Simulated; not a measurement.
Records of electronic-structure calculations.

**Mg(0001) / 6.0 Å vacuum / Sc(0001): current against voltage**

The cell holds 19 atoms: 10 Mg and 9 Sc. Its edges and angles: a = 3.209 Å, b = 3.209 Å, c = 65.846 Å, α = 90.0°, β = 90.0°, γ = 120.0°. It derives from Mg and Sc. Regions: left lead, 10 atoms (10 Mg); right lead, 9 atoms (9 Sc). Vacuum lies along c.

* method: plane-wave DFT, LDA, PAW files; density and current solved under bias between two reservoirs (Landauer), atoms on ideal sites; PAW set soft_1 (and 1 further level or step)
* program: unnamed code
* settings of one run: cutoff 420 eV, 7×7×1 k-mesh, Fermi-Dirac occupations, smearing width 0.1 eV, left face Mg(0001), right face Sc(0001), gap 6 A, plane to plane, PAW set soft 1
* cost: 1 run, 16 min in all on 4 threads of Arm Neoverse V1, shared host (the runs of this entry)
* notes: The program’s warnings: xc potential rough in thin density. On every other k-point the current differs by up to 3.9 % (at 0.5 V), a sign, though no proof, that the mesh serves.
* conductance at 0 V: 1.3e14 S/m²
* current density at -1 V: -6.21e13 A/m²
* current density at -0.5 V: -4.29e13 A/m²
* current density at 0.5 V: 5.13e13 A/m²
* current density at 1 V: 6.25e13 A/m²
* voltage drop at 1 V: 0.951 V

The junction passes 6.3e13 A/m² at 1 V and has a conductance of 1.3e14 S/m² at 0 V. With 0.16 G0 per surface cell the junction lies between tunnelling and contact.

[Hosts, paths, dates, database ids (printed as entryN), source tags and the programs' standing remarks are cut or masked in the printed files.]
